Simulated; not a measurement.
## 1T-BiSeBr under Bi2Te2S quintuple layer, AB: gap against applied field, fitted and tested on a withheld row

System: 1T-BiSeBr under Bi2Te2S quintuple layer, AB, 1 Br, 3 Bi, 1 Se, 2 Te and 1 S in the cell. Cell as run: a = 4.203, b = 4.203, c = 31.250 Å, angles 90.0, 90.0, 120.0°, 8 atoms. From the study “Stack of 1T-BiSeBr under Bi2Te2S quintuple layer, shifted by a third of the diagonal in a perpendicular field”.

Method: plane-wave DFT, PBE-D3(BJ), built-in PAW; response to a field along the normal, atoms held. The program's warnings: xc potential rough in thin density. Semilocal functionals give gaps that are too small, and excitons are not included. The field series itself is without spin-orbit coupling.

The smaller of the gaps on the path and on the k-mesh, counted as 0 under 0.03 eV.

Computed values, one withheld:

| applied field (V/Å) | gap (eV) |
| --- | --- |
| -0.2 | 0.7074 |
| -0.1 | ? |
| 0 | 0.6611 |
| 0.1 | 0.6355 |
| 0.2 | 0.6072 |
| 0.35 | 0.5554 |

Q: What gap should the row at applied field = -0.1 V/Å hold? Fit a suitable law to the other rows.

**Law.** A field shifts band edges to first order where they sit on different layers and to second order through mixing, so the gap is fitted as a parabola in the field. In symbols, E_g = c0 + c1 F + c2 F², with gap in eV.

**Fit.** Least squares on 5 rows gives c0 = 0.662246, c1 = -0.252939 and c2 = -0.144986.

| applied field (V/Å) | computed | fit | computed − fit |
| --- | --- | --- | --- |
| -0.2 | 0.7074 | 0.70703 | 0.00037 |
| 0 | 0.6611 | 0.66225 | -0.00115 |
| 0.1 | 0.6355 | 0.63550 | 0.00000 |
| 0.2 | 0.6072 | 0.60586 | 0.00134 |
| 0.35 | 0.5554 | 0.55596 | -0.00056 |

The linear term is -0.253 eV per V/Å and the quadratic one -0.145 eV per (V/Å)².

**Prediction.** At applied field = -0.1 V/Å the law predicts 0.68609 eV. The computed value is 0.6852 eV, 0.00089 below the prediction (0.1 % of it). The row lies between fitted rows, so this is an interpolation. The miss is about equal to the rms residual of the fit, 0.00084.

Measured cost of this study's runs, whether or not they are used above (PBE-D3(BJ), Bi3Te2SeSBr, 8 atoms, k-mesh 12×12×1, cutoff 420 eV), all on 8 threads of AMD EPYC 7B13 (Zen 3), shared host:

| run | runs | wall time |
| --- | --- | --- |
| SCF, bands and DOS | 2 | 23 to 25 s each |
| SCF and bands | 4 | 18 to 19 s each |

[Hosts, paths, dates, database ids (printed as entryN), source tags and the programs' standing remarks are cut or masked in the printed files.]

[Maps of the electrostatic potential energy from the program leave out the sawtooth potential of an applied field or a dipole correction, so their vacuum need not be flat; planar profiles and work functions include it.]
